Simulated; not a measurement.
# Generalised stacking fault on (112) of a Nb-Li solid solution (54 atoms): cost and accuracy of settings

One fixed geometry of generalised stacking fault on (112) of a Nb-Li solid solution (54 atoms) is solved on a ladder of settings. A setting counts as converged where the r.m.s. difference of forces stays under 1 % of the r.m.s. force.

Method: Kohn-Sham DFT, PBE, PAW (set soft_2), plane waves.

## 1. The structure

The cell holds 54 atoms: 30 Nb and 24 Li. Cell: a = 8.820 Å, b = 4.801 Å, c = 25.266 Å, α = 90.0°, β = 84.4°, γ = 90.0°. It derives from Nb and Li. Bcc Nb lattice (a = 3.3949 Å, the value set for the mixture), cell with z along [112], 3 x 1 x 3 periods; the third cell vector is tilted by 0.833 of 1/2<111> (its sense, twinning or antitwinning, isn't checked) and lengthened by 0.2 Å, so the cell holds one fault; displaced by a Gaussian of 0.01 Å; 24 of 54 Nb sites given to Li at random (lattice constant by Vegard's rule between Nb and Li).

What the set-up can't give: The cell is under 6 Å thick along one periodic direction, so every atom has periodic images of itself close by, which move with it. The host structure and its lattice constant were typed by rule, without a check against the phase diagram.

## 2. Plane-wave single point

This run is the reference for what follows, at a cutoff of 420 eV.

Contents of input.yaml:

```yaml
crystal:
  lattice:
    - [8.82021, 0.0, 0.0]
    - [0.0, 4.80111, 0.0]
    - [2.45008, 0.0, 25.14732]
  atoms:
    - { symbol: Nb, position: [0.39265, 0.99947, 0.99218] }
    - { symbol: Nb, position: [0.05675, 0.00111, 0.99115] }
    - { symbol: Li, position: [0.7256, 0.00176, 0.9917] }
    - { symbol: Nb, position: [0.7638, 0.49721, 0.05379] }
    - { symbol: Nb, position: [0.42992, 0.50134, 0.05439] }
    - { symbol: Li, position: [0.09664, 0.50079, 0.05474] }
    - { symbol: Li, position: [0.85772, 0.00146, 0.10948] }
    - { symbol: Li, position: [0.52366, 0.00013, 0.11046] }
    - { symbol: Nb, position: [0.19008, 0.99986, 0.11033] }
    - { symbol: Nb, position: [0.62147, 0.49904, 0.16508] }
    - { symbol: Li, position: [0.28999, 0.5014, 0.16508] }
    - { symbol: Li, position: [0.95385, 0.49827, 0.1651] }
    - { symbol: Nb, position: [0.71718, 0.99869, 0.22063] }
    - { symbol: Nb, position: [0.38363, 0.00201, 0.21994] }
    - { symbol: Li, position: [0.04907, 0.99825, 0.21994] }
    - { symbol: Li, position: [0.81277, 0.50004, 0.27551] }
    - { symbol: Li, position: [0.47877, 0.49971, 0.27512] }
    - { symbol: Li, position: [0.14458, 0.50076, 0.27439] }
    - { symbol: Li, position: [0.57461, 0.00071, 0.33064] }
    - { symbol: Li, position: [0.24153, 0.00508, 0.33017] }
    - { symbol: Li, position: [0.90902, 0.99838, 0.3307] }
    - { symbol: Nb, position: [0.67124, 0.50104, 0.38487] }
    - { symbol: Nb, position: [0.33818, 0.49757, 0.3858] }
    - { symbol: Li, position: [0.00249, 0.49898, 0.38556] }
    - { symbol: Nb, position: [0.76696, 0.00098, 0.44071] }
    - { symbol: Nb, position: [0.43271, 0.00081, 0.44102] }
    - { symbol: Li, position: [0.09832, 0.00361, 0.44099] }
    - { symbol: Nb, position: [0.52795, 0.501, 0.49625] }
    - { symbol: Nb, position: [0.19519, 0.4988, 0.49601] }
    - { symbol: Li, position: [0.86095, 0.50142, 0.49596] }
    - { symbol: Nb, position: [0.62486, 0.99869, 0.55094] }
    - { symbol: Nb, position: [0.29016, 0.00473, 0.54988] }
    - { symbol: Nb, position: [0.9579, 0.00037, 0.55086] }
    - { symbol: Nb, position: [0.72073, 0.50211, 0.60604] }
    - { symbol: Li, position: [0.38644, 0.50218, 0.6064] }
    - { symbol: Li, position: [0.05291, 0.50218, 0.60614] }
    - { symbol: Nb, position: [0.48224, 0.99371, 0.6612] }
    - { symbol: Li, position: [0.15028, 0.99922, 0.66148] }
    - { symbol: Li, position: [0.81657, 0.00199, 0.66046] }
    - { symbol: Nb, position: [0.57913, 0.49864, 0.71581] }
    - { symbol: Li, position: [0.24741, 0.50163, 0.71604] }
    - { symbol: Nb, position: [0.91332, 0.50192, 0.71598] }
    - { symbol: Nb, position: [0.67565, 0.99908, 0.77107] }
    - { symbol: Nb, position: [0.34197, 0.99828, 0.77183] }
    - { symbol: Nb, position: [0.00939, 0.00102, 0.77176] }
    - { symbol: Nb, position: [0.43773, 0.50165, 0.82658] }
    - { symbol: Nb, position: [0.10189, 0.50277, 0.82574] }
    - { symbol: Li, position: [0.76995, 0.50352, 0.82697] }
    - { symbol: Nb, position: [0.53149, 0.00143, 0.88108] }
    - { symbol: Nb, position: [0.20026, 0.00151, 0.88147] }
    - { symbol: Nb, position: [0.86435, 0.00062, 0.88076] }
    - { symbol: Nb, position: [0.6287, 0.49809, 0.93645] }
    - { symbol: Li, position: [0.29449, 0.50147, 0.93643] }
    - { symbol: Li, position: [0.96203, 0.50072, 0.93671] }
kpoints:
  mp_grid: { grid: [2, 4, 1] }
hamiltonian:
  xc: pbe
scf:
  occupations: { method: fermi_dirac, width: 0.1 }
output:
  forces: true
  stress: true
  populations: true
  dos:
    method: { smearing: { sigma: 0.08 } }
    de: 0.1
    projected: { site_lists: { Li: [Li], Nb: [Nb] } }
  eigenvalues: true
  bader: true
  write_density: true
  write_potential: true
  volumetric_format: npy
```

The run is started by

```sh
> dft run input.yaml --threads 4 --pin off --max-ram 8192MiB --backend cpu --events-out ev --progress --plain --runs-dir out
```

Numbers of over 12 decimals in the logs are rounded to 6 here.

The program printed:

```text
Engine: dft, x86_64-unknown-linux-gnu
Pseudopotentials: kind: paw
Pseudopotential: Nb, paw, valence charge 13, recommended cutoff 420 eV (normal), Nb.paw
Pseudopotential: Li, paw, valence charge 3, recommended cutoff 420 eV (normal), Li.paw
[... 5 lines on functional and potentials left out ...]
Crystal: 54 atoms, lattice volume = 1064.908 Å³
Basis set: ecut = 420 eV, 20741 PW (Γ), exchange–correlation on 120×72×360 points (8 copies of the dense FFT grid, shifted against one another)
Bands: 285, of which v1, the nominal top of the filled ones, is band 231 counted from 1 (230 counted from 0)
Symmetry: 1 space group operations
Space group: P1 (ITA 1), of the structure as read, at distance tolerance 1.0e-4 Å
k-points: 6 of 8 (time reversal used)
[... 5 lines on functional and potentials left out ...]
Initial density: superposition of atomic densities (neutral atoms: chi_scale 0, normalization atom), corrected by the library's trained network
Initial wavefunctions: pseudopotential atomic-orbital guess
Functional: x = pbe(κ = 0.804, μ = 0.219515), c = pbe(β = 0.066725)
SCF iter   1: F=—  HF=-141453.402367 eV  |F-HF|=—  |Δ(HF+E_count)|=         —  Δρ=1.02e-2  dr2=4.57e1  ethr=1.77e-3  ⟨swp⟩=9.7  Hψ=7637  notcnv=0
preconditioner: auto → Kerker (q_TF=auto, 2.374 Å⁻¹)  [metal: Δε(μ)=0.012 eV  Ē_g=2.491 eV  σ=0.100 eV  W_gap=0.03  n_scr=236 (ndim 8)  ℏωp=15.0 eV  f_vac=0.000  D(μ)=64.94/eV (n_scr^D=674)]
SCF iter   2: F=—  HF=-141453.158113 eV  |F-HF|=—  |Δ(HF+E_count)|=   2.44e-1  Δρ=4.19e-3  dr2=7.15e0  ethr=1.77e-3  ⟨swp⟩=1.2  Hψ=1969  notcnv=0
SCF iter   3: F=—  HF=-141453.098355 eV  |F-HF|=—  |Δ(HF+E_count)|=   5.98e-2  Δρ=1.03e-3  dr2=2.89e-2  ethr=1.55e-3  ⟨swp⟩=1.0  Hψ=1710  notcnv=0
SCF iter   4: F=—  HF=-141453.097508 eV  |F-HF|=—  |Δ(HF+E_count)|=   8.48e-4  Δρ=2.87e-4  dr2=4.83e-3  ethr=6.27e-6  ⟨swp⟩=2.0  Hψ=2143  notcnv=0
SCF iter   5: F=—  HF=-141453.097303 eV  |F-HF|=—  |Δ(HF+E_count)|=   2.05e-4  Δρ=9.12e-5  dr2=2.97e-4  ethr=1.05e-6  ⟨swp⟩=1.0  Hψ=1710  notcnv=0
SCF iter   6: F=—  HF=-141453.097284 eV  |F-HF|=—  |Δ(HF+E_count)|=   1.88e-5  Δρ=3.10e-5  dr2=3.46e-5  ethr=6.44e-8  ⟨swp⟩=2.0  Hψ=2282  notcnv=0
SCF iter   7: F=—  HF=-141453.097164 eV  |F-HF|=—  |Δ(HF+E_count)|=   1.20e-4  Δρ=1.17e-5  dr2=4.20e-6  ethr=7.50e-9  ⟨swp⟩=2.2  Hψ=2963  notcnv=0
SCF iter   8: F=—  HF=-141453.097164 eV  |F-HF|=—  |Δ(HF+E_count)|=   2.92e-7  Δρ=3.37e-6  dr2=4.42e-7  ethr=9.09e-10  ⟨swp⟩=2.0  Hψ=2245  notcnv=0
SCF iter   9: F=-141453.097164 eV  HF=-141453.097164 eV  |F-HF|=3.94e-8  |Δ(HF+E_count)|=   2.65e-8  Δρ=1.08e-6  dr2=5.10e-8  ethr=2.16e-11  ⟨swp⟩=13.7  Hψ=10363  notcnv=0
SCF 1 converged in 9 iterations: F = -141453.097164 eV  dr2 = 5.10e-8
  greatest PAW one-centre occupation: 1.000 electrons in one spin orbital (limit 2), on the Li atom at site 47 (counted from 0), in its partial waves of l = 0
SCF converged after 9 iterations
Free energy (F): -141453.097164 eV
Harris-Foulkes:  -141453.097164 eV  (|F-HF|=3.94e-8)
Internal energy: -141450.966157 eV  (E = F + TS)
E sigma→0 (E₀):  -141452.031660 eV
Entropy (-TS):   -2.131007 eV (-39.463 meV/atom)
Fermi energy:    9.209168 eV
--- Per-component energies (eV) ---
  E_band       = -6988.425986
  E_kinetic    = 12197.911583
  E_local      = -53426.215634  (includes V_loc(G=0)·N_el)
  E_nonlocal   = 2819.981473
  E_hartree    = 20776.199274
  E_xc         = -5439.016212
  E_vxc        = -6606.389680  (∫ρ·V_xc dr)
  E_paw        = -92704.262510  (= ΣΔE_a)
  E_vpaw       = -3526.092989  (= ΣTr[D̂ρ^β])
  E_aug_tail   = 0.000575  (compensation charges beyond the density's cutoff)
  E_ewald      = -25675.564707
  E_smearing   = -2.131007  (= −TS)
  E_closure    = 0.000000  (closes the sum)
  Σ components = -141453.097164   (vs F -141453.097164, Δ=0.00e0)
--- Forces (eV/Å), atoms counted from 1 ---
  atom   1  Nb    -0.50295691     0.03851013     0.30889091
  atom   2  Nb     0.54606149    -0.00798564     0.27617876
  atom   3  Li    -0.19835059    -0.06576040     0.09757562
  atom   4  Nb    -1.01980142     0.08332616    -0.23453736
  atom   5  Nb     0.71030871    -0.03801928    -0.31810054
  atom   6  Li     0.12503634    -0.00392926    -0.09056575
  atom   7  Li    -0.12836881    -0.04082236     0.01104802
  atom   8  Li     0.34765553     0.00158765    -0.25917396
  atom   9  Nb     1.36616297     0.01867189    -1.38333054
  atom  10  Nb    -0.31547918    -0.01052962     0.10873727
  atom  11  Li    -0.24844514    -0.00450153     0.10250179
  atom  12  Li     0.02238705     0.00999893    -0.14864267
  atom  13  Nb    -2.05307090     0.01616663    -1.07940726
  atom  14  Nb     1.73995893    -0.01377358    -1.21740581
[...]
atom  53  Li    -0.20581439    -0.01263263     0.29511466
  atom  54  Li     0.12527460     0.00228191     0.13459665
  max |Σ_I F_I| component: 9.12e-5 eV/Å
--- Stress (GPa, compression-positive) ---
      -11.152906       0.032540       0.262554
        0.032540      -9.237127       0.037323
        0.262554       0.037323     -10.385582
  P = ⅓ Tr σ = -10.2585 GPa (-102.585 kbar)
--- Band table (eV; the first three rows and the last of 6) ---
  k-point 0: bands = ["-45.9392", "-45.8194", "-45.7751", "-45.7664", [... 269 levels ...], "10.9540", "10.9867", "11.0162", "11.1314", "11.1611", "11.1955", "11.2287", "11.2806", "11.3293", "11.3632", "11.4120", "11.5253"]
[...]
--- Löwdin populations: 54 sites ---
  site symbol       q [e]
     0     Nb     13.0527
     1     Nb     13.2275
     2     Li      2.6103
[...]
53     Li      2.6284
  spilling = 0.008376 (of n_electrons = 462.000000)
--- Bader charges: 54 sites ---
  site symbol  charge [e]  shift [e]
     0     Nb     -0.2668     0.0003
     1     Nb     -0.8951     0.0009
     2     Li      0.8077     0.0010
[...]
53     Li      0.8084     0.0007
  estimated error of the sums over rays = 7.7e-4 e
```

Wall time 3.9 min (4 threads of Intel Xeon Platinum 8259CL at 2.50GHz (Skylake/Cascade Lake), shared host); peak memory 4.6 GiB.

The column dr2 measures how far the density is from self-consistency, as an energy; F and HF (Harris–Foulkes) agree once it is small.

The run gave:

| Item | Value |
| --- | --- |
| free energy | -141453.0972 eV |
| free energy per atom | -2619.5018 eV/atom |
| SCF cycles | 9 |
| pressure | -10.26 GPa |
| r.m.s. force component | 0.4759 eV/Å |
| longest force | 2.407 eV/Å |
| Fermi energy | 9.209 eV |
| levels partly filled by over 2 per cent | 145 |
| spilling of the projection | 0.008376 |

The r.m.s. force component of 0.48 eV/Å and the pressure of -10 GPa set the scale for the differences below.

## 3. Cutoff 250 eV

The basis is cut, and this run measures the price in accuracy. It goes from 420 to 250 eV.

input.yaml, the sections that differ from step 2:

```yaml
output:
  forces: true
  stress: true
  populations: intrinsic
  dos:
    method: { smearing: { sigma: 0.1 } }
    de: 0.1
    projected: { site_lists: { Li: [Li], Nb: [Nb] } }
  eigenvalues: true
basis:
  ecutwfc: "250 eV"
# crystal, kpoints, hamiltonian, scf: as in step 2
```

The program printed:

```text
Warning: basis.ecutwfc = 250 eV is below the records' recommended 420 eV, and the density's cutoff is lower with it unless basis.ecutrho_ratio is high enough to keep the records' density cutoff: compare with a run at a higher cutoff
[...]
Crystal: 54 atoms, lattice volume = 1064.908 Å³
Basis set: ecut = 250 eV, 9551 PW (Γ), exchange–correlation on 96×50×270 points (8 copies of the dense FFT grid, shifted against one another)
Bands: 285, of which v1, the nominal top of the filled ones, is band 231 counted from 1 (230 counted from 0)
Symmetry: 1 space group operations
[...]
k-points: 6 of 8 (time reversal used)
[...]
SCF iter   1: F=—  HF=-141442.935209 eV  |F-HF|=—  |Δ(HF+E_count)|=         —  Δρ=1.40e-2  dr2=4.40e1  ethr=1.77e-3  ⟨swp⟩=10.0  Hψ=8751  notcnv=0
[...]
SCF iter   9: F=-141442.559017 eV  HF=-141442.559017 eV  |F-HF|=4.54e-8  |Δ(HF+E_count)|=   4.60e-8  Δρ=1.26e-6  dr2=6.15e-8  ethr=2.16e-11  ⟨swp⟩=10.2  Hψ=5844  notcnv=0
SCF 1 converged in 9 iterations: F = -141442.559017 eV  dr2 = 6.15e-8
[...]
SCF converged after 9 iterations
Free energy (F): -141442.559017 eV
[...]
Internal energy: -141440.429932 eV  (E = F + TS)
E sigma→0 (E₀):  -141441.494475 eV
Entropy (-TS):   -2.129085 eV (-39.428 meV/atom)
Fermi energy:    9.219928 eV
[...]
--- Forces (eV/Å), atoms counted from 1 ---
  atom   1  Nb    -0.52886380     0.04058101     0.32438481
  atom   2  Nb     0.57909631    -0.00801492     0.26161023
  atom   3  Li    -0.19613456    -0.06604552     0.09945402
  atom   4  Nb    -1.04130740     0.08402113    -0.19399386
  atom   5  Nb     0.74443784    -0.04037103    -0.36702635
  atom   6  Li     0.12741567    -0.00388109    -0.09220916
  atom   7  Li    -0.12346696    -0.04101812     0.01230693
  atom   8  Li     0.33753040     0.00132550    -0.25161531
  atom   9  Nb     1.32779680     0.01885378    -1.34536340
  atom  10  Nb    -0.24362183    -0.01119819     0.11500825
  atom  11  Li    -0.24303293    -0.00455084     0.09903823
  atom  12  Li     0.01924999     0.01003419    -0.14701587
  atom  13  Nb    -2.12135267     0.01597879    -1.10736676
  atom  14  Nb     1.76908449    -0.01218955    -1.17665851
[...]
atom  53  Li    -0.20277450    -0.01250644     0.29089671
  atom  54  Li     0.11809424     0.00241993     0.13001207
  max |Σ_I F_I| component: 1.28e-4 eV/Å
--- Stress (GPa, compression-positive) ---
      -11.369967       0.029176       0.244291
        0.029176      -9.456143       0.033167
        0.244291       0.033167     -10.486219
  P = ⅓ Tr σ = -10.4374 GPa (-104.374 kbar)
--- Band table (eV; the first three rows and the last of 6) ---
[...]
--- intrinsic populations: 54 sites ---
  site symbol       q [e]
     0     Nb     13.1429
     1     Nb     13.3719
     2     Li      2.6229
[...]
53     Li      2.6436
  spilling = 0.000000 (of n_electrons = 462.000000)
```

It took 31 s on 4 threads; peak memory 2.5 GiB.

The program notes that the cutoff lies under the one recommended for these potentials.

Forces differ from the reference by 20 meV/Å r.m.s., 4.1 % of their size, over a tolerance of 1 %; the energy by +195 meV/atom and the pressure by -0.18 GPa. The setting is coarser than the default on purpose.

(Part 1 of 3 ends here.)

[Logs are printed without paths, hosts, clocks, repeated set-up lines and the standing remarks that a program may print on its own settings, such as how far it seeks lower states.]

[Hosts, paths, dates, database ids (printed as entryN), source tags and the programs' standing remarks are cut or masked in the printed files.]
